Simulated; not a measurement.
## W(100) film, 4 layers, step: surface scattering

How does W(100) film, 4 layers, step scatter electrons that run along the film?

Method: plane-wave DFT, PBE, PAW files; relaxation of the atoms about the surface defect; PAW set soft_1, in the first sound run; inputs show where later runs differ.

**1. The structure**

The cell holds 51 atoms: 51 W. Cell: a = 17.330 Å, b = 3.165 Å, c = 37.978 Å, α = 90.0°, β = 90.0°, γ = 90.0°. It derives from W. Vacuum lies along a. The structure's axis is c.

**2. Relaxing about the defect**

The neighbours of the defect are let go while the lead's layers stay on their sites, since a lead must repeat to 0.01 Å.

input.yaml reads:

```yaml
crystal:
  lattice:
    - [17.3296, 0.0, 0.0]
    - [0.0, 3.1648, 0.0]
    - [0.0, 0.0, 37.9776]
  atoms:
    - { symbol: W, position: [0.2596713138, 0.0, 0.0] }
    - { symbol: W, position: [0.3509832887, 0.5, 0.0416666667] }
    - { symbol: W, position: [0.4422952636, 0.0, 0.0] }
    - { symbol: W, position: [0.5336072385, 0.5, 0.0416666667] }
    - { symbol: W, position: [0.2596713138, 0.0, 0.0833333333] }
    - { symbol: W, position: [0.3509832887, 0.5, 0.125] }
    - { symbol: W, position: [0.4422952636, 0.0, 0.0833333333] }
    - { symbol: W, position: [0.5336072385, 0.5, 0.125] }
    - { symbol: W, position: [0.2596713138, 0.0, 0.1666666667] }
    - { symbol: W, position: [0.3509832887, 0.5, 0.2083333333] }
    - { symbol: W, position: [0.4422952636, 0.0, 0.1666666667] }
    - { symbol: W, position: [0.5336072385, 0.5, 0.2083333333] }
    - { symbol: W, position: [0.2596713138, 0.0, 0.25] }
    - { symbol: W, position: [0.3509832887, 0.5, 0.2916666667] }
    - { symbol: W, position: [0.4422952636, 0.0, 0.25] }
    - { symbol: W, position: [0.5336072385, 0.5, 0.2916666667] }
    - { symbol: W, position: [0.2596713138, 0.0, 0.3333333333] }
    - { symbol: W, position: [0.3509832887, 0.5, 0.375] }
    - { symbol: W, position: [0.4422952636, 0.0, 0.3333333333] }
    - { symbol: W, position: [0.5336072385, 0.5, 0.375] }
    - { symbol: W, position: [0.2596713138, 0.0, 0.4166666667] }
    - { symbol: W, position: [0.3509832887, 0.5, 0.4583333333] }
    - { symbol: W, position: [0.4422952636, 0.0, 0.4166666667] }
    - { symbol: W, position: [0.5336072385, 0.5, 0.4583333333] }
    - { symbol: W, position: [0.2596713138, 0.0, 0.5] }
    - { symbol: W, position: [0.3509832887, 0.5, 0.5416666667] }
    - { symbol: W, position: [0.4422952636, 0.0, 0.5] }
    - { symbol: W, position: [0.5336072385, 0.5, 0.5416666667] }
    - { symbol: W, position: [0.2596713138, 0.0, 0.5833333333] }
    - { symbol: W, position: [0.3509832887, 0.5, 0.625] }
    - { symbol: W, position: [0.4422952636, 0.0, 0.5833333333] }
    - { symbol: W, position: [0.5336072385, 0.5, 0.625] }
    - { symbol: W, position: [0.2596713138, 0.0, 0.6666666667] }
    - { symbol: W, position: [0.3509832887, 0.5, 0.7083333333] }
    - { symbol: W, position: [0.4422952636, 0.0, 0.6666666667] }
    - { symbol: W, position: [0.5336072385, 0.5, 0.7083333333] }
    - { symbol: W, position: [0.2596713138, 0.0, 0.75] }
    - { symbol: W, position: [0.3509832887, 0.5, 0.7916666667] }
    - { symbol: W, position: [0.4422952636, 0.0, 0.75] }
    - { symbol: W, position: [0.5336072385, 0.5, 0.7916666667] }
    - { symbol: W, position: [0.2596713138, 0.0, 0.8333333333] }
    - { symbol: W, position: [0.3509832887, 0.5, 0.875] }
    - { symbol: W, position: [0.4422952636, 0.0, 0.8333333333] }
    - { symbol: W, position: [0.5336072385, 0.5, 0.875] }
    - { symbol: W, position: [0.2596713138, 0.0, 0.9166666667] }
    - { symbol: W, position: [0.3509832887, 0.5, 0.9583333333] }
    - { symbol: W, position: [0.4422952636, 0.0, 0.9166666667] }
    - { symbol: W, position: [0.5336072385, 0.5, 0.9583333333] }
    - { symbol: W, position: [0.6249192134, 0.0, 0.4166666667] }
    - { symbol: W, position: [0.6249192134, 0.0, 0.5] }
    - { symbol: W, position: [0.6249192134, 0.0, 0.5833333333] }
kpoints:
  mp_grid: { grid: [1, 7, 1] }
hamiltonian:
  xc: pbe
  pseudopotentials: { kind: paw, paw: { folder: soft_1 } }
scf:
  occupations: { method: fermi_dirac, width: 0.1 }
relax:
  f_tol: 0.03
  max_steps: 40
  constraints:
    - { sites: [0, 1, 2, 3, 4, 5, 6, 7, 8, 9, 10, 11, 12, 13, 14, 15, 16, 17, 20, 21, 24, 25, 28, 29, 32, 33, 35, 36, 37, 38, 39, 40, 41, 42, 43, 44, 45, 46, 47] }
```

Launch:

```bash
dft run input.yaml --threads 8 --pin off --max-ram 15360MiB --backend cpu --events-out ev --progress --plain --runs-dir out
```

Numbers of over 12 decimals in the logs are rounded to 6 here.

What it wrote:

```text
Engine: dft, x86_64-unknown-linux-gnu
Pseudopotentials: kind: paw
Pseudopotential: W, paw, valence charge 14, recommended cutoff 420 eV (normal), soft_1/W.paw
Functional definition: PBE
  parameter kappa = 0.804
  parameter beta = 0.066725
  exchange = pbe_x(kappa = kappa, mu = beta*pi^2/3)
  correlation = pbe_c(beta = beta)
Crystal: 51 atoms, lattice volume = 2082.871 Å³
Basis set: ecut = 420 eV, 40777 PW (Γ), exchange–correlation on 240×48×512 points (8 copies of the dense FFT grid, shifted against one another)
Bands: 429, of which v1, the nominal top of the filled ones, is band 357 counted from 1 (356 counted from 0)
Symmetry: 4 space group operations
Space group: Pmm2 (ITA 25), of the structure as read, at distance tolerance 1.3e-4 Å
k-points: 4 of 7
Non-local potential: W, projectors of the file, l = 0: 3, l = 1: 2, l = 2: 2, l = 3: 1
PAW form: soft (Blöchl's): semilocal exchange-correlation on the pseudo side does not see the compensation charge
PAW one-centre angular grid: W, 590 points (default); XC on 64 Gauss nodes
Initial density: superposition of atomic densities (neutral atoms: chi_scale 0, normalization atom)
Initial wavefunctions: pseudopotential atomic-orbital guess
Functional: x = pbe(κ = 0.804, μ = 0.219515), c = pbe(β = 0.066725)
SCF iter   1: F=—  HF=-529660.285749 eV  |F-HF|=—  |Δ(HF+E_count)|=         —  Δρ=5.13e-2  dr2=3.67e2  ethr=3.10e-3  ⟨swp⟩=10.5  Hψ=8607  notcnv=0
preconditioner: auto → LDOS  [metal: Δε(μ)=0.049 eV  Ē_g=4.750 eV  σ=0.100 eV  W_gap=0.12  n_scr=412 (ndim 8)  ℏωp=14.2 eV  f_vac=0.479  D(μ)=41.91/eV (n_scr^D=192)  β→1.0]
SCF iter   2: F=—  HF=-529653.320125 eV  |F-HF|=—  |Δ(HF+E_count)|=    6.97e0  Δρ=5.39e-2  dr2=8.62e2  ethr=3.10e-3  ⟨swp⟩=10.5  Hψ=6880  notcnv=0  defer=5  recentre
SCF iter   3: F=—  HF=-529622.339626 eV  |F-HF|=—  |Δ(HF+E_count)|=    3.10e1  Δρ=1.57e-2  dr2=4.19e1  ethr=3.10e-3  ⟨swp⟩=8.2  Hψ=6539  notcnv=0
SCF iter   4: F=—  HF=-529618.760910 eV  |F-HF|=—  |Δ(HF+E_count)|=    3.58e0  Δρ=4.01e-3  dr2=1.91e0  ethr=3.10e-3  ⟨swp⟩=5.5  Hψ=2803  notcnv=0  defer=1
SCF iter   5: F=—  HF=-529618.667690 eV  |F-HF|=—  |Δ(HF+E_count)|=   9.32e-2  Δρ=1.31e-3  dr2=4.56e-1  ethr=2.68e-4  ⟨swp⟩=2.5  Hψ=2713  notcnv=0
SCF iter   6: F=—  HF=-529618.652903 eV  |F-HF|=—  |Δ(HF+E_count)|=   1.48e-2  Δρ=4.08e-4  dr2=2.63e-2  ethr=6.38e-5  ⟨swp⟩=1.8  Hψ=1800  notcnv=0
SCF iter   7: F=—  HF=-529618.652769 eV  |F-HF|=—  |Δ(HF+E_count)|=   1.33e-4  Δρ=1.43e-4  dr2=1.50e-3  ethr=3.69e-6  ⟨swp⟩=2.0  Hψ=2381  notcnv=0
SCF iter   8: F=—  HF=-529618.654748 eV  |F-HF|=—  |Δ(HF+E_count)|=   1.98e-3  Δρ=5.02e-5  dr2=1.56e-4  ethr=2.11e-7  ⟨swp⟩=2.5  Hψ=2654  notcnv=0
SCF iter   9: F=-529618.654752 eV  HF=-529618.654758 eV  |F-HF|=6.02e-6  |Δ(HF+E_count)|=   1.00e-5  Δρ=1.72e-5  dr2=1.59e-5  ethr=3.15e-9  ⟨swp⟩=3.5  Hψ=7130  notcnv=0
SCF 1 converged in 9 iterations: F = -529618.654752 eV  dr2 = 1.59e-5
  greatest PAW one-centre occupation: 0.999 electrons in one spin orbital (limit 2), on the W atom at site 27 (counted from 0), in its partial waves of l = 0
relax step   1: F+E_penalty+E_count = -529618.65475154 eV  Δ(F+E_penalty+E_count) = +0.000e0 eV  max|allowed force component| = 2.046e0 eV/Å  Δτ_max = 0.0000 Å  (9 SCF iters, dr2 threshold 2.25e-5 eV, accepted)
Initial density: handed on by an earlier stage of this run
Initial wavefunctions: those handed on with the density
iter 1 solved again at ethr=8.25e-4 eV; its pass at ethr=3.10e-3 eV (dr2=5.89e0 eV) is discarded
SCF iter   1: F=—  HF=-529619.516721 eV  |F-HF|=—  |Δ(HF+E_count)|=         —  Δρ=8.02e-3  dr2=8.18e0  ethr=8.25e-4  ⟨swp⟩=2.5  Hψ=5792  notcnv=0  defer=2
eigensolver tolerance schedule calibrated: the retry pair's looser diagonalisation under-reported the residual by θ = 0.28 (0.49/decade); ethr = c·dr2/N_el runs at the constant in force after the calibration composes with the one it found (an armed cap, an earlier calibration), c = 4.2e-3
preconditioner: auto → LDOS  [metal: Δε(μ)=0.009 eV  Ē_g=4.057 eV  σ=0.100 eV  W_gap=0.02  n_scr=412 (ndim 8)  ℏωp=14.2 eV  f_vac=0.487  D(μ)=67.16/eV (n_scr^D=510)  β→1.0]
SCF iter   2: F=—  HF=-529619.247724 eV  |F-HF|=—  |Δ(HF+E_count)|=   2.69e-1  Δρ=3.32e-3  dr2=1.09e0  ethr=4.83e-5  ⟨swp⟩=4.5  Hψ=5045  notcnv=0
SCF iter   3: F=—  HF=-529619.158396 eV  |F-HF|=—  |Δ(HF+E_count)|=   8.93e-2  Δρ=1.02e-3  dr2=8.71e-2  ethr=6.41e-6  ⟨swp⟩=3.5  Hψ=4278  notcnv=0
SCF iter   4: F=—  HF=-529619.148925 eV  |F-HF|=—  |Δ(HF+E_count)|=   9.47e-3  Δρ=2.42e-4  dr2=5.93e-3  ethr=5.14e-7  ⟨swp⟩=3.0  Hψ=3857  notcnv=0
SCF iter   5: F=—  HF=-529619.149226 eV  |F-HF|=—  |Δ(HF+E_count)|=   3.01e-4  Δρ=8.72e-5  dr2=2.91e-4  ethr=3.50e-8  ⟨swp⟩=3.5  Hψ=3963  notcnv=0
SCF iter   6: F=—  HF=-529619.149349 eV  |F-HF|=—  |Δ(HF+E_count)|=   1.23e-4  Δρ=3.70e-5  dr2=8.05e-5  ethr=1.71e-9  ⟨swp⟩=4.0  Hψ=4420  notcnv=0
SCF iter   7: F=-529619.149362 eV  HF=-529619.149367 eV  |F-HF|=4.68e-6  |Δ(HF+E_count)|=   1.83e-5  Δρ=1.25e-5  dr2=1.20e-5  ethr=4.74e-10  ⟨swp⟩=4.2  Hψ=4934  notcnv=0
SCF 2 converged in 7 iterations: F = -529619.149362 eV  dr2 = 1.20e-5
relax step   2: F+E_penalty+E_count = -529619.14936238 eV  Δ(F+E_penalty+E_count) = -4.946e-1 eV  max|allowed force component| = 1.615e0 eV/Å  Δτ_max = 0.1938 Å  (7 SCF iters, dr2 threshold 1.00e-4 eV, accepted)
SCF iter   1: F=—  HF=-529619.487925 eV  |F-HF|=—  |Δ(HF+E_count)|=         —  Δρ=3.98e-3  dr2=4.00e0  ethr=2.16e-3  ⟨swp⟩=4.0  Hψ=3222  notcnv=0
preconditioner: auto → LDOS  [metal: Δε(μ)=0.013 eV  Ē_g=4.051 eV  σ=0.100 eV  W_gap=0.03  n_scr=412 (ndim 8)  ℏωp=14.2 eV  f_vac=0.487  D(μ)=67.28/eV (n_scr^D=510)  β→1.0]
SCF iter   2: F=—  HF=-529619.408058 eV  |F-HF|=—  |Δ(HF+E_count)|=   7.99e-2  Δρ=1.11e-3  dr2=1.16e-1  ethr=5.61e-4  ⟨swp⟩=2.8  Hψ=2043  notcnv=0
SCF iter   3: F=—  HF=-529619.402908 eV  |F-HF|=—  |Δ(HF+E_count)|=   5.15e-3  Δρ=5.09e-4  dr2=2.06e-2  ethr=1.62e-5  ⟨swp⟩=3.0  Hψ=3228  notcnv=0
SCF iter   4: F=—  HF=-529619.401469 eV  |F-HF|=—  |Δ(HF+E_count)|=   1.44e-3  Δρ=1.07e-4  dr2=9.76e-4  ethr=2.89e-6  ⟨swp⟩=3.0  Hψ=3380  notcnv=0
SCF iter   5: F=—  HF=-529619.401429 eV  |F-HF|=—  |Δ(HF+E_count)|=   4.02e-5  Δρ=3.95e-5  dr2=1.06e-4  ethr=1.37e-7  ⟨swp⟩=3.0  Hψ=3359  notcnv=0
SCF iter   6: F=-529619.401429 eV  HF=-529619.401434 eV  |F-HF|=4.48e-6  |Δ(HF+E_count)|=   4.92e-6  Δρ=1.52e-5  dr2=1.39e-5  ethr=1.40e-8  ⟨swp⟩=2.8  Hψ=6134  notcnv=0
SCF 3 converged in 6 iterations: F = -529619.401429 eV  dr2 = 1.39e-5
[...]
SCF iter   6: F=—  HF=-529619.420146 eV  |F-HF|=—  |Δ(HF+E_count)|=   4.65e-7  Δρ=2.72e-6  dr2=3.09e-7  ethr=2.08e-10  ⟨swp⟩=2.8  Hψ=3166  notcnv=0
SCF iter   7: F=-529619.420147 eV  HF=-529619.420147 eV  |F-HF|=4.19e-9  |Δ(HF+E_count)|=   2.78e-7  Δρ=9.50e-7  dr2=4.03e-8  ethr=1.40e-11  ⟨swp⟩=5.2  Hψ=6215  notcnv=0
SCF 6 converged in 7 iterations: F = -529619.420147 eV  dr2 = 4.03e-8
relax step   6: F+E_penalty+E_count = -529619.42014668 eV  Δ(F+E_penalty+E_count) = -1.369e-3 eV  max|allowed force component| = 7.400e-3 eV/Å  Δτ_max = 0.0127 Å  (7 SCF iters, accepted)
SCF converged after 7 iterations
Free energy (F): -529619.420147 eV
Harris-Foulkes:  -529619.420147 eV  (|F-HF|=4.19e-9)
Internal energy: -529617.216119 eV  (E = F + TS)
E sigma→0 (E₀):  -529618.318133 eV
Entropy (-TS):   -2.204027 eV (-43.216 meV/atom)
Fermi energy:    6.232869 eV
--- Per-component energies (eV) ---
  E_band       = -15560.118445
  E_kinetic    = 21379.730234
  E_local      = -452925.393960  (includes V_loc(G=0)·N_el)
  E_nonlocal   = -1266.800947
  E_hartree    = 218602.508413
  E_xc         = -13559.100961
  E_vxc        = -11673.412667  (∫ρ·V_xc dr)
  E_paw        = -437464.890388  (= ΣΔE_a)
  E_vpaw       = -8279.247684  (= ΣTr[D̂ρ^β])
  E_aug_tail   = 0.007612  (compensation charges beyond the density's cutoff)
  E_ewald      = 135616.723877
  E_smearing   = -2.204027  (= −TS)
  E_closure    = -0.000000  (closes the sum)
  Σ components = -529619.420147   (vs F -529619.420147, Δ=0.00e0)
--- Forces (eV/Å), atoms counted from 1 ---
  atom   1  W      1.45902893     0.00000000    -0.00000000
  atom   2  W     -1.96188662    -0.00000000    -0.00751543
  atom   3  W      1.96700560     0.00000000    -0.00000000
  atom   4  W     -1.46829001    -0.00000000    -0.00764670
  atom   5  W      1.45858880    -0.00000000    -0.00837188
  atom   6  W     -1.96790846    -0.00000000    -0.00506774
  atom   7  W      1.98013218    -0.00000000    -0.00552115
  atom   8  W     -1.49266209     0.00000000     0.04278268
  atom   9  W      1.52921165     0.00000000     0.05717792
  atom  10  W     -2.04237714    -0.00000000    -0.11196726
  atom  11  W      1.99408084     0.00000000     0.01681825
  atom  12  W     -1.48268205    -0.00000000    -0.15390515
  atom  13  W      1.52080616     0.00000000     0.08654444
  atom  14  W     -1.69318900     0.00000000     0.14150329
  atom  15  W      1.89797207    -0.00000000    -0.10887929
  atom  16  W     -1.20424471    -0.00000000    -0.19426880
  atom  17  W      1.72555796     0.00000000     0.04214867
  atom  18  W     -1.24509619    -0.00000000    -0.41712176
  atom  19  W      0.00178862    -0.00000000    -0.00288631
  atom  20  W     -0.00108782     0.00000000     0.00250626
  atom  21  W      1.46219509    -0.00000000    -0.13227782
  atom  22  W     -1.34380749    -0.00000000    -0.16979248
  atom  23  W     -0.00350539    -0.00000000    -0.00287070
  atom  24  W      0.00404609     0.00000000     0.00546679
  atom  25  W      1.23804671     0.00000000    -0.00000000
  atom  26  W     -1.34380749     0.00000000     0.16979248
  atom  27  W     -0.00468129     0.00000000    -0.00000000
  atom  28  W      0.00404609    -0.00000000    -0.00546679
  atom  29  W      1.46219509     0.00000000     0.13227782
  atom  30  W     -1.24509619     0.00000000     0.41712176
  atom  31  W     -0.00350539     0.00000000     0.00287070
  atom  32  W     -0.00108782    -0.00000000    -0.00250626
  atom  33  W      1.72555796    -0.00000000    -0.04214867
  atom  34  W     -1.69318900    -0.00000000    -0.14150329
  atom  35  W      0.00178862     0.00000000     0.00288631
  atom  36  W     -1.20424471     0.00000000     0.19426880
  atom  37  W      1.52080616    -0.00000000    -0.08654444
  atom  38  W     -2.04237714     0.00000000     0.11196726
  atom  39  W      1.89797207     0.00000000     0.10887929
  atom  40  W     -1.48268205     0.00000000     0.15390515
  atom  41  W      1.52921165    -0.00000000    -0.05717792
  atom  42  W     -1.96790846     0.00000000     0.00506774
  atom  43  W      1.99408084    -0.00000000    -0.01681825
  atom  44  W     -1.49266209    -0.00000000    -0.04278268
  atom  45  W      1.45858880     0.00000000     0.00837188
  atom  46  W     -1.96188662     0.00000000     0.00751543
  atom  47  W      1.98013218     0.00000000     0.00552115
  atom  48  W     -1.46829001     0.00000000     0.00764670
  atom  49  W      0.00415956    -0.00000000    -0.00740010
  atom  50  W     -0.00298262    -0.00000000    -0.00000000
  atom  51  W      0.00415956     0.00000000     0.00740010
  max |Σ_I F_I| component: 2.15e-5 eV/Å
--- Relaxed structure (6 steps of the walk, 5 accepted, 0 SCFs on fresh bases) ---
  F+E_penalty+E_count = -529619.42014668 eV   max|allowed force component| = 7.400e-3 eV/Å
  atoms:
    - { symbol: W, position: [0.2596713138, 0.0, 0.0] }
    - { symbol: W, position: [0.3509832887, 0.500000, 0.041667] }
    - { symbol: W, position: [0.4422952636, 0.0, 0.0] }
    - { symbol: W, position: [0.5336072385, 0.500000, 0.041667] }
    - { symbol: W, position: [0.2596713138, 0.0, 0.083333] }
    - { symbol: W, position: [0.3509832887, 0.500000, 0.125000] }
    - { symbol: W, position: [0.4422952636, 0.0, 0.083333] }
    - { symbol: W, position: [0.5336072385, 0.500000, 0.125000] }
    - { symbol: W, position: [0.2596713138, 0.0, 0.166667] }
    - { symbol: W, position: [0.3509832887, 0.500000, 0.2083333333] }
    - { symbol: W, position: [0.4422952636, 0.0, 0.166667] }
    - { symbol: W, position: [0.5336072385, 0.500000, 0.2083333333] }
    - { symbol: W, position: [0.2596713138, 0.0, 0.250000] }
    - { symbol: W, position: [0.3509832887, 0.500000, 0.291667] }
    - { symbol: W, position: [0.4422952636, 0.0, 0.250000] }
    - { symbol: W, position: [0.5336072385, 0.500000, 0.291667] }
    - { symbol: W, position: [0.2596713138, 0.0, 0.333333] }
    - { symbol: W, position: [0.3509832887, 0.500000, 0.375] }
    - { symbol: W, position: [0.449526, -6.810622907388708e-19, 0.332311] }
    - { symbol: W, position: [0.538134, 0.500000, 0.375792] }
    - { symbol: W, position: [0.2596713138, 0.0, 0.4166666667] }
    - { symbol: W, position: [0.3509832887, 0.500000, 0.4583333333] }
    - { symbol: W, position: [0.442732, -3.750927859230804e-19, 0.416104] }
    - { symbol: W, position: [0.535535, 0.500000, 0.458457] }
    - { symbol: W, position: [0.2596713138, 0.0, 0.500000] }
    - { symbol: W, position: [0.3509832887, 0.500000, 0.5416666667] }
    - { symbol: W, position: [0.439962, 0, 0.500000] }
    - { symbol: W, position: [0.535535, 0.500000, 0.541543] }
    - { symbol: W, position: [0.2596713138, 0.0, 0.5833333333] }
    - { symbol: W, position: [0.3509832887, 0.500000, 0.625000] }
    - { symbol: W, position: [0.442732, 3.750927859230867e-19, 0.583896] }
    - { symbol: W, position: [0.538134, 0.500000, 0.624208] }
    - { symbol: W, position: [0.2596713138, 0.0, 0.6666666667] }
    - { symbol: W, position: [0.3509832887, 0.500000, 0.7083333333] }
    - { symbol: W, position: [0.449526, 6.810622907388626e-19, 0.667689] }
    - { symbol: W, position: [0.5336072385, 0.500000, 0.7083333333] }
    - { symbol: W, position: [0.2596713138, 0.0, 0.75] }
    - { symbol: W, position: [0.3509832887, 0.500000, 0.791667] }
    - { symbol: W, position: [0.4422952636, 0.0, 0.75] }
    - { symbol: W, position: [0.5336072385, 0.500000, 0.791667] }
    - { symbol: W, position: [0.2596713138, 0.0, 0.833333] }
    - { symbol: W, position: [0.3509832887, 0.500000, 0.875] }
    - { symbol: W, position: [0.4422952636, 0.0, 0.833333] }
    - { symbol: W, position: [0.5336072385, 0.500000, 0.875] }
    - { symbol: W, position: [0.2596713138, 0.0, 0.916667] }
    - { symbol: W, position: [0.3509832887, 0.500000, 0.9583333333] }
    - { symbol: W, position: [0.4422952636, 0.0, 0.916667] }
    - { symbol: W, position: [0.5336072385, 0.500000, 0.9583333333] }
    - { symbol: W, position: [0.616718, 0, 0.416735] }
    - { symbol: W, position: [0.617177, 0, 0.500000] }
    - { symbol: W, position: [0.616718, 0, 0.583265] }
```

It took 7 min on 8 threads of Intel Xeon at 2.70GHz, shared host; peak memory 11 GiB; 51 min of CPU time.

The steps of the relaxation:

```
step  energy less that of the first step (eV)  largest force component (eV/Å)
   1                                   0.0000                          2.0458
   2                                  -0.4946                          1.6151
   3                                  -0.7467                          0.2304
   4                                  -0.7433                          0.2028
   5                                  -0.7640                          0.0929
   6                                  -0.7654                          0.0074
```

Relaxation step 4 was tried and not accepted.

Forces are held to the 4 operations that the run works with; a distortion that breaks them can't arise in this run.

The atoms that moved most (Å):

| atom | dx | dy | dz | length |
| --- | --- | --- | --- | --- |
| W49 | -0.142 | 0.000 | 0.003 | 0.142 |
| W51 | -0.142 | 0.000 | -0.003 | 0.142 |
| W50 | -0.134 | 0.000 | 0.000 | 0.134 |
| W19 | 0.125 | 0.000 | -0.039 | 0.131 |
| W35 | 0.125 | 0.000 | 0.039 | 0.131 |
| W20 | 0.078 | 0.000 | 0.030 | 0.084 |
| W32 | 0.078 | 0.000 | -0.030 | 0.084 |
| W27 | -0.040 | 0.000 | 0.000 | 0.040 |

Numbers from this step:

* free energy: -529619.4201 eV
* energy at zero smearing: -529618.3181 eV
* Fermi energy: 6.233 eV

The largest force component on a free atom ends at 0.0074 eV/Å, under the tolerance of 0.03, after 6 steps.

(Continued in part 2 of 2.)

[Logs are printed without paths, hosts, clocks, repeated set-up lines and the standing remarks that a program may print on its own settings, such as how far it seeks lower states.]

[Hosts, paths, dates, database ids (printed as entryN), source tags and the programs' standing remarks are cut or masked in the printed files.]
